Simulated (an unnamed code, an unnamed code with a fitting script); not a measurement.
# GaN (F-43m): converging an RPA energy, part 2 of 4

How far must mesh and response cutoff go for RPA on GaN (F-43m)?

unnamed code; EXX+RPA on LDA, plane waves, norm-conserving pseudopotentials.

So far. Step 7 (Response cutoff, 4×4×4 mesh, cutoffs to 240 eV, 202 …): Extrapolated from these cutoffs, the correlation energy is -18.72 eV per atom (fit error 0.09); such a limit moves with the range of cutoffs. Step 8 (Bands, 4×4×4 mesh, cutoffs to 160 eV, 12 empty bands): Extrapolated from these cutoffs, the correlation energy is -17.42 eV per atom (fit error 0.20); such a limit moves with the range of cutoffs.

In doubt: RPA on norm-conserving files with a d shell is listed as unsure, so the values of those runs are not to be relied on.

**9. Bands, 4×4×4 mesh, cutoffs to 160 eV, 12 empty bands, volume +5 %**

File input.yaml:

```yaml
crystal:
  lattice:
    - [0.0, 2.2904498101, 2.2904498101]
    - [2.2904498101, 0.0, 2.2904498101]
    - [2.2904498101, 2.2904498101, 0.0]
  atoms:
    - { symbol: Ga, position: [0.0, 0.0, 0.0] }
    - { symbol: "N", position: [0.25, 0.25, 0.25] }
kpoints:
  mp_grid: { grid: [4, 4, 4] }
hamiltonian:
  xc: lda
  pseudopotentials: { kind: nc, xc_functional: pbe }
scf:
  occupations: { method: fixed }
  convergence: { dr2_threshold: 1.0e-09 }
output:
  rpa_energy:
    ecut_chi_ladder: [96, 112, 128, 144, 160]
    long_wavelength: optical_limit
    n_empty_bands: 12
basis:
  ecutwfc: 1240.0
  xc_grid: 3
```

On the command line:

```console
> dft run input.yaml --threads 8 --pin off --max-ram 18432MiB --backend cpu --events-out ev --progress --plain --runs-dir out
```

Log:

```text
[...]
Crystal: 2 atoms, lattice volume = 24.032 Å³
Basis set: ecut = 1240 eV, 2421 PW (Γ), exchange–correlation on 120×120×120 points (27 copies of the dense FFT grid, shifted against one another)
Bands: 13, of which v1, the nominal top of the filled ones, is band 9 counted from 1 (8 counted from 0)
Symmetry: 24 space group operations
[...]
k-points: 8 of 64 (time reversal used)
[...]
( 0.0000,  0.2500, -0.2500)    0.96987     0.142820           0.100077   0.082579
    ( 0.0000,  0.2500,  0.5000)    1.13727     0.183664           0.124357   0.110797
    ( 0.0000,  0.0000,  0.5000)    1.18784     0.192055           0.127284   0.117724
    ( 0.0000,  0.5000,  0.5000)    1.37161     0.243318           0.155434   0.155167
  core–valence xc dropped  : E_EXX =     -1959.109655 eV   E_EXX+RPA =     -1994.046279 eV
  core–valence xc semilocal: E_EXX =     -2304.833232 eV   E_EXX+RPA =     -2339.769857 eV
[key lines of the parts left out:]
SCF converged after 8 iterations
Free energy (F): -2366.055836 eV
Fermi energy:    9.583406 eV
```

Run time: 3.4 s. Hardware: 8 threads of Arm Neoverse V1, shared host; peak memory 0.35 GiB.

This step gave:

```
exact exchange energy  : -248.0404 eV
RPA correlation energy : -34.94 eV
```

Extrapolated from these cutoffs, the correlation energy is -17.47 eV per atom (fit error 0.22); such a limit moves with the range of cutoffs.

**10. Bands, 4×4×4 mesh, cutoffs to 160 eV, 31 empty bands**

input.yaml, the sections that differ from step 9:

```yaml
crystal:
  lattice:
    - [0.0, 2.25350061, 2.25350061]
    - [2.25350061, 0.0, 2.25350061]
    - [2.25350061, 2.25350061, 0.0]
  atoms:
    - { symbol: Ga, position: [0.0, 0.0, 0.0] }
    - { symbol: "N", position: [0.25, 0.25, 0.25] }
output:
  rpa_energy:
    ecut_chi_ladder: [96, 112, 128, 144, 160]
    long_wavelength: optical_limit
    n_empty_bands: 31
# kpoints, hamiltonian, scf, basis: as in step 9
```

Log:

```text
[...]
Crystal: 2 atoms, lattice volume = 22.888 Å³
Basis set: ecut = 1240 eV, 2229 PW (Γ), exchange–correlation on 120×120×120 points (27 copies of the dense FFT grid, shifted against one another)
Bands: 13, of which v1, the nominal top of the filled ones, is band 9 counted from 1 (8 counted from 0)
Symmetry: 24 space group operations
[...]
k-points: 8 of 64 (time reversal used)
[...]
( 0.0000,  0.2500, -0.2500)    0.98577     0.144099           0.115743   0.083808
    ( 0.0000,  0.2500,  0.5000)    1.15592     0.185467           0.146500   0.112469
    ( 0.0000,  0.0000,  0.5000)    1.20732     0.194171           0.151612   0.119498
    ( 0.0000,  0.5000,  0.5000)    1.39409     0.245940           0.189370   0.157546
  core–valence xc dropped  : E_EXX =     -1959.227194 eV   E_EXX+RPA =     -1993.865283 eV
  core–valence xc semilocal: E_EXX =     -2304.981339 eV   E_EXX+RPA =     -2339.619428 eV
[key lines of the parts left out:]
SCF converged after 8 iterations
Free energy (F): -2366.127068 eV
Fermi energy:    10.355736 eV
```

Elapsed: 4.3 s, on 8 threads; peak memory 0.39 GiB.

Numbers from this step:

```
exact exchange energy  : -249.0539 eV
RPA correlation energy : -34.64 eV
```

Extrapolated from these cutoffs, the correlation energy is -17.32 eV per atom (fit error 0.20); such a limit moves with the range of cutoffs.

**11. Bands, 4×4×4 mesh, cutoffs to 160 eV, 33 empty bands, volume +5 %**

input.yaml, the sections that differ from step 10:

```yaml
crystal:
  lattice:
    - [0.0, 2.2904498101, 2.2904498101]
    - [2.2904498101, 0.0, 2.2904498101]
    - [2.2904498101, 2.2904498101, 0.0]
  atoms:
    - { symbol: Ga, position: [0.0, 0.0, 0.0] }
    - { symbol: "N", position: [0.25, 0.25, 0.25] }
output:
  rpa_energy:
    ecut_chi_ladder: [96, 112, 128, 144, 160]
    long_wavelength: optical_limit
    n_empty_bands: 33
# kpoints, hamiltonian, scf, basis: as in step 10
```

Log:

```text
[...]
Crystal: 2 atoms, lattice volume = 24.032 Å³
Basis set: ecut = 1240 eV, 2421 PW (Γ), exchange–correlation on 120×120×120 points (27 copies of the dense FFT grid, shifted against one another)
Bands: 13, of which v1, the nominal top of the filled ones, is band 9 counted from 1 (8 counted from 0)
Symmetry: 24 space group operations
[...]
k-points: 8 of 64 (time reversal used)
[...]
( 0.0000,  0.2500, -0.2500)    0.96987     0.142820           0.115940   0.082639
    ( 0.0000,  0.2500,  0.5000)    1.13727     0.183664           0.146697   0.110877
    ( 0.0000,  0.0000,  0.5000)    1.18784     0.192055           0.151710   0.117804
    ( 0.0000,  0.5000,  0.5000)    1.37161     0.243318           0.189608   0.155288
  core–valence xc dropped  : E_EXX =     -1959.109655 eV   E_EXX+RPA =     -1993.832727 eV
  core–valence xc semilocal: E_EXX =     -2304.833232 eV   E_EXX+RPA =     -2339.556305 eV
[key lines of the parts left out:]
SCF converged after 8 iterations
Free energy (F): -2366.055836 eV
Fermi energy:    9.583406 eV
```

It took 4.6 s on 8 threads; peak memory 0.41 GiB.

Numbers from this step:

```yaml
exact_exchange_energy: -248.0404 eV
rpa_correlation_energy: -34.72 eV
```

Extrapolated from these cutoffs, the correlation energy is -17.36 eV per atom (fit error 0.22); such a limit moves with the range of cutoffs.

**12. k mesh, 3×3×3 mesh, cutoffs to 160 eV, 105 empty bands**

input.yaml, the sections that differ from step 11:

```yaml
crystal:
  lattice:
    - [0.0, 2.25350061, 2.25350061]
    - [2.25350061, 0.0, 2.25350061]
    - [2.25350061, 2.25350061, 0.0]
  atoms:
    - { symbol: Ga, position: [0.0, 0.0, 0.0] }
    - { symbol: "N", position: [0.25, 0.25, 0.25] }
kpoints:
  mp_grid: { grid: [3, 3, 3] }
output:
  rpa_energy:
    ecut_chi_ladder: [96, 112, 128, 144, 160]
    long_wavelength: optical_limit
    n_empty_bands: 105
# hamiltonian, scf, basis: as in step 11
```

Log:

```text
[...]
Crystal: 2 atoms, lattice volume = 22.888 Å³
Basis set: ecut = 1240 eV, 2229 PW (Γ), exchange–correlation on 120×120×120 points (27 copies of the dense FFT grid, shifted against one another)
Bands: 13, of which v1, the nominal top of the filled ones, is band 9 counted from 1 (8 counted from 0)
Symmetry: 24 space group operations
[...]
k-points: 4 of 27 (time reversal used)
[...]
E_c(E_cut→∞)            =       -34.648170 ± 0.386197 eV  (E_cut^-3/2 fit over 5 rungs)
[...]
( 0.0000,  0.0000,  0.3333)    0.80488     0.100620           0.093818   0.056780
    ( 0.0000,  0.3333,  0.3333)    0.92940     0.130649           0.121568   0.075541
    ( 0.0000,  0.3333, -0.3333)    1.31436     0.224261           0.206002   0.140950
  core–valence xc dropped  : E_EXX =     -1959.044863 eV   E_EXX+RPA =     -1993.693033 eV
  core–valence xc semilocal: E_EXX =     -2304.821743 eV   E_EXX+RPA =     -2339.469913 eV
[key lines of the parts left out:]
SCF converged after 8 iterations
Free energy (F): -2365.876043 eV
Fermi energy:    10.476634 eV
```

The job ended after 2.7 s (8 threads; peak memory 0.52 GiB).

This step gave:

- exact exchange energy: -249.3229 eV
- RPA correlation energy: -34.65 eV

Extrapolated from these cutoffs, the correlation energy is -17.32 eV per atom (fit error 0.19); such a limit moves with the range of cutoffs.

**13. k mesh, 3×3×3 mesh, cutoffs to 160 eV, 110 empty bands, volume +5 %**

input.yaml, the sections that differ from step 12:

```yaml
crystal:
  lattice:
    - [0.0, 2.2904498101, 2.2904498101]
    - [2.2904498101, 0.0, 2.2904498101]
    - [2.2904498101, 2.2904498101, 0.0]
  atoms:
    - { symbol: Ga, position: [0.0, 0.0, 0.0] }
    - { symbol: "N", position: [0.25, 0.25, 0.25] }
output:
  rpa_energy:
    ecut_chi_ladder: [96, 112, 128, 144, 160]
    long_wavelength: optical_limit
    n_empty_bands: 110
# kpoints, hamiltonian, scf, basis: as in step 12
```

Log:

```text
[...]
Crystal: 2 atoms, lattice volume = 24.032 Å³
Basis set: ecut = 1240 eV, 2421 PW (Γ), exchange–correlation on 120×120×120 points (27 copies of the dense FFT grid, shifted against one another)
Bands: 13, of which v1, the nominal top of the filled ones, is band 9 counted from 1 (8 counted from 0)
Symmetry: 24 space group operations
[...]
k-points: 4 of 27 (time reversal used)
[...]
E_c(E_cut→∞)            =       -34.784257 ± 0.418180 eV  (E_cut^-3/2 fit over 5 rungs)
[...]
( 0.0000,  0.0000,  0.3333)    0.79190     0.099750           0.093184   0.055972
    ( 0.0000,  0.3333,  0.3333)    0.91440     0.129534           0.120770   0.074466
    ( 0.0000,  0.3333, -0.3333)    1.29316     0.221932           0.204310   0.138904
  core–valence xc dropped  : E_EXX =     -1958.931704 eV   E_EXX+RPA =     -1993.715961 eV
  core–valence xc semilocal: E_EXX =     -2304.677974 eV   E_EXX+RPA =     -2339.462231 eV
[key lines of the parts left out:]
SCF converged after 8 iterations
Free energy (F): -2365.807050 eV
Fermi energy:    9.705790 eV
```

The job ended after 2.8 s (8 threads; peak memory 0.54 GiB).

This step gave:

| Item | Value |
| --- | --- |
| exact exchange energy | -248.3122 eV |
| RPA correlation energy | -34.78 eV |

Extrapolated from these cutoffs, the correlation energy is -17.39 eV per atom (fit error 0.21); such a limit moves with the range of cutoffs.

**14. k mesh, 5×5×5 mesh, cutoffs to 160 eV, 105 empty bands**

input.yaml, the sections that differ from step 13:

```yaml
crystal:
  lattice:
    - [0.0, 2.25350061, 2.25350061]
    - [2.25350061, 0.0, 2.25350061]
    - [2.25350061, 2.25350061, 0.0]
  atoms:
    - { symbol: Ga, position: [0.0, 0.0, 0.0] }
    - { symbol: "N", position: [0.25, 0.25, 0.25] }
kpoints:
  mp_grid: { grid: [5, 5, 5] }
output:
  rpa_energy:
    ecut_chi_ladder: [96, 112, 128, 144, 160]
    long_wavelength: optical_limit
    n_empty_bands: 105
# hamiltonian, scf, basis: as in step 13
```

Log:

```text
[...]
Crystal: 2 atoms, lattice volume = 22.888 Å³
Basis set: ecut = 1240 eV, 2229 PW (Γ), exchange–correlation on 120×120×120 points (27 copies of the dense FFT grid, shifted against one another)
Bands: 13, of which v1, the nominal top of the filled ones, is band 9 counted from 1 (8 counted from 0)
Symmetry: 24 space group operations
[...]
k-points: 10 of 125 (time reversal used)
[...]
( 0.0000,  0.2000, -0.2000)    0.78862     0.099984           0.093445   0.055210
    ( 0.0000,  0.2000,  0.4000)    0.92474     0.130503           0.121500   0.074655
    ( 0.0000,  0.0000,  0.4000)    0.96586     0.137337           0.127512   0.079982
    ( 0.0000,  0.4000,  0.4000)    1.11528     0.176536           0.163413   0.106093
  core–valence xc dropped  : E_EXX =     -1959.255411 eV   E_EXX+RPA =     -1993.871450 eV
  core–valence xc semilocal: E_EXX =     -2305.002702 eV   E_EXX+RPA =     -2339.618741 eV
[key lines of the parts left out:]
SCF converged after 8 iterations
Free energy (F): -2366.179878 eV
Fermi energy:    10.321095 eV
```

Wall time 15 s (8 threads); peak memory 0.79 GiB; 98 s of CPU time.

Numbers from this step:

| Property | Result |
| --- | --- |
| exact exchange energy | -248.9708 eV |
| RPA correlation energy | -34.62 eV |

Extrapolated from these cutoffs, the correlation energy is -17.31 eV per atom (fit error 0.21); such a limit moves with the range of cutoffs.

**15. k mesh, 5×5×5 mesh, cutoffs to 160 eV, 110 empty bands, volume +5 %**

input.yaml, the sections that differ from step 14:

```yaml
crystal:
  lattice:
    - [0.0, 2.2904498101, 2.2904498101]
    - [2.2904498101, 0.0, 2.2904498101]
    - [2.2904498101, 2.2904498101, 0.0]
  atoms:
    - { symbol: Ga, position: [0.0, 0.0, 0.0] }
    - { symbol: "N", position: [0.25, 0.25, 0.25] }
output:
  rpa_energy:
    ecut_chi_ladder: [96, 112, 128, 144, 160]
    long_wavelength: optical_limit
    n_empty_bands: 110
# kpoints, hamiltonian, scf, basis: as in step 14
```

Log:

```text
[...]
Crystal: 2 atoms, lattice volume = 24.032 Å³
Basis set: ecut = 1240 eV, 2421 PW (Γ), exchange–correlation on 120×120×120 points (27 copies of the dense FFT grid, shifted against one another)
Bands: 13, of which v1, the nominal top of the filled ones, is band 9 counted from 1 (8 counted from 0)
Symmetry: 24 space group operations
[...]
k-points: 10 of 125 (time reversal used)
[...]
( 0.0000,  0.2000, -0.2000)    0.77590     0.099229           0.092932   0.054433
    ( 0.0000,  0.2000,  0.4000)    0.90982     0.129403           0.120732   0.073599
    ( 0.0000,  0.0000,  0.4000)    0.95028     0.136028           0.126564   0.078824
    ( 0.0000,  0.4000,  0.4000)    1.09728     0.174876           0.162233   0.104616
  core–valence xc dropped  : E_EXX =     -1959.137124 eV   E_EXX+RPA =     -1993.731673 eV
  core–valence xc semilocal: E_EXX =     -2304.853837 eV   E_EXX+RPA =     -2339.448386 eV
[key lines of the parts left out:]
SCF converged after 8 iterations
Free energy (F): -2366.108851 eV
Fermi energy:    9.548094 eV
```

Elapsed: 15 s, on 8 threads; peak memory 0.84 GiB; 1.7 min of CPU time.

This step gave:

```
exact exchange energy  : -247.9560 eV
RPA correlation energy : -34.59 eV
```

Extrapolated from these cutoffs, the correlation energy is -17.30 eV per atom (fit error 0.21); such a limit moves with the range of cutoffs.

**16. Long-wave term, 4×4×4 mesh, cutoffs to 160 eV, 105 empty bands**

input.yaml, the sections that differ from step 15:

```yaml
crystal:
  lattice:
    - [0.0, 2.25350061, 2.25350061]
    - [2.25350061, 0.0, 2.25350061]
    - [2.25350061, 2.25350061, 0.0]
  atoms:
    - { symbol: Ga, position: [0.0, 0.0, 0.0] }
    - { symbol: "N", position: [0.25, 0.25, 0.25] }
kpoints:
  mp_grid: { grid: [4, 4, 4] }
output:
  rpa_energy:
    ecut_chi_ladder: [96, 112, 128, 144, 160]
    long_wavelength: neglected
    n_empty_bands: 105
# hamiltonian, scf, basis: as in step 15
```

Log:

```text
[...]
Crystal: 2 atoms, lattice volume = 22.888 Å³
Basis set: ecut = 1240 eV, 2229 PW (Γ), exchange–correlation on 120×120×120 points (27 copies of the dense FFT grid, shifted against one another)
Bands: 13, of which v1, the nominal top of the filled ones, is band 9 counted from 1 (8 counted from 0)
Symmetry: 24 space group operations
[...]
k-points: 8 of 64 (time reversal used)
[...]
( 0.0000,  0.5000,  0.5000)    1.39409     0.245940           0.225309   0.157572
  core–valence xc dropped  : E_EXX =     -1959.441706 eV   E_EXX+RPA =     -1993.870224 eV
  core–valence xc semilocal: E_EXX =     -2305.195851 eV   E_EXX+RPA =     -2339.624368 eV
  What `neglected` leaves out at Γ, estimated from the transfers near it (neglected_term; without a bound, in no energy above): E_x +0.207399 eV, E_c -0.077973 eV
    E_EXX+RPA with both: -1993.740797 eV (core–valence xc dropped), -2339.494942 eV (semilocal)
[key lines of the parts left out:]
SCF converged after 8 iterations
Free energy (F): -2366.127068 eV
Fermi energy:    10.355736 eV
```

Run time: 6 s. Hardware: 8 threads; peak memory 0.76 GiB.

This step gave:

```yaml
exact_exchange_energy: -249.2684 eV
rpa_correlation_energy: -34.43 eV
```

Extrapolated from these cutoffs, the correlation energy is -17.21 eV per atom (fit error 0.20); such a limit moves with the range of cutoffs.

**17. Long-wave term, 4×4×4 mesh, cutoffs to 160 eV, 110 empty bands, volume +5 %**

input.yaml, the sections that differ from step 16:

```yaml
crystal:
  lattice:
    - [0.0, 2.2904498101, 2.2904498101]
    - [2.2904498101, 0.0, 2.2904498101]
    - [2.2904498101, 2.2904498101, 0.0]
  atoms:
    - { symbol: Ga, position: [0.0, 0.0, 0.0] }
    - { symbol: "N", position: [0.25, 0.25, 0.25] }
output:
  rpa_energy:
    ecut_chi_ladder: [96, 112, 128, 144, 160]
    long_wavelength: neglected
    n_empty_bands: 110
# kpoints, hamiltonian, scf, basis: as in step 16
```

Log:

```text
[...]
Crystal: 2 atoms, lattice volume = 24.032 Å³
Basis set: ecut = 1240 eV, 2421 PW (Γ), exchange–correlation on 120×120×120 points (27 copies of the dense FFT grid, shifted against one another)
Bands: 13, of which v1, the nominal top of the filled ones, is band 9 counted from 1 (8 counted from 0)
Symmetry: 24 space group operations
[...]
k-points: 8 of 64 (time reversal used)
[...]
( 0.0000,  0.2500, -0.2500)    0.96987     0.142820           0.132975   0.082648
    ( 0.0000,  0.2500,  0.5000)    1.13727     0.183664           0.170099   0.110891
    ( 0.0000,  0.0000,  0.5000)    1.18784     0.192055           0.177245   0.117817
    ( 0.0000,  0.5000,  0.5000)    1.37161     0.243318           0.223522   0.155310
  core–valence xc dropped  : E_EXX =     -1959.319913 eV   E_EXX+RPA =     -1993.835624 eV
  core–valence xc semilocal: E_EXX =     -2305.043491 eV   E_EXX+RPA =     -2339.559202 eV
[...]
[key lines of the parts left out:]
SCF converged after 8 iterations
Free energy (F): -2366.055836 eV
Fermi energy:    9.583406 eV
```

The job ended after 6.6 s (8 threads; peak memory 0.81 GiB).

Numbers from this step:

```
exact exchange energy  : -248.2507 eV
RPA correlation energy : -34.52 eV
```

Extrapolated from these cutoffs, the correlation energy is -17.26 eV per atom (fit error 0.21); such a limit moves with the range of cutoffs.

**18. Response cutoff, 4×4×4 mesh, cutoffs to 340 eV, 325 empty bands**

input.yaml, the sections that differ from step 17:

```yaml
crystal:
  lattice:
    - [0.0, 2.25350061, 2.25350061]
    - [2.25350061, 0.0, 2.25350061]
    - [2.25350061, 2.25350061, 0.0]
  atoms:
    - { symbol: Ga, position: [0.0, 0.0, 0.0] }
    - { symbol: "N", position: [0.25, 0.25, 0.25] }
output:
  rpa_energy:
    ecut_chi_ladder: [204, 238, 272, 306, 340]
    long_wavelength: optical_limit
    n_empty_bands: 325
# kpoints, hamiltonian, scf, basis: as in step 17
```

Log:

```text
[...]
Crystal: 2 atoms, lattice volume = 22.888 Å³
Basis set: ecut = 1240 eV, 2229 PW (Γ), exchange–correlation on 120×120×120 points (27 copies of the dense FFT grid, shifted against one another)
Bands: 13, of which v1, the nominal top of the filled ones, is band 9 counted from 1 (8 counted from 0)
Symmetry: 24 space group operations
[...]
k-points: 8 of 64 (time reversal used)
[...]
( 0.0000,  0.2500, -0.2500)    0.98577     0.144099           0.141982   0.083576
    ( 0.0000,  0.2500,  0.5000)    1.15592     0.185467           0.182538   0.112138
    ( 0.0000,  0.0000,  0.5000)    1.20732     0.194171           0.190970   0.119168
    ( 0.0000,  0.5000,  0.5000)    1.39409     0.245940           0.241633   0.157093
  core–valence xc dropped  : E_EXX =     -1959.227194 eV   E_EXX+RPA =     -1997.531806 eV
  core–valence xc semilocal: E_EXX =     -2304.981339 eV   E_EXX+RPA =     -2343.285951 eV
[key lines of the parts left out:]
SCF converged after 8 iterations
Free energy (F): -2366.127068 eV
Fermi energy:    10.355736 eV
```

Run time: 37 s. Hardware: 8 threads; peak memory 2.7 GiB.

Numbers from this step:

- exact exchange energy: -249.0539 eV
- RPA correlation energy: -38.30 eV

Extrapolated from these cutoffs, the correlation energy is -19.15 eV per atom (fit error 0.03); such a limit moves with the range of cutoffs.

[end of part 2 of 4]

[Paths, hosts, dates, memory and timing lines, banners, echoed tables and standing remarks are left out of the program output.]

[Logs are printed without paths, hosts, clocks, repeated set-up lines and the standing remarks that a program may print on its own settings, such as how far it seeks lower states.]

[Runs of the session that timed out or met a known fault of the program may be left out.]

[Hosts, paths, dates, database ids (printed as entryN), source tags and the programs' standing remarks are cut or masked in the printed files.]
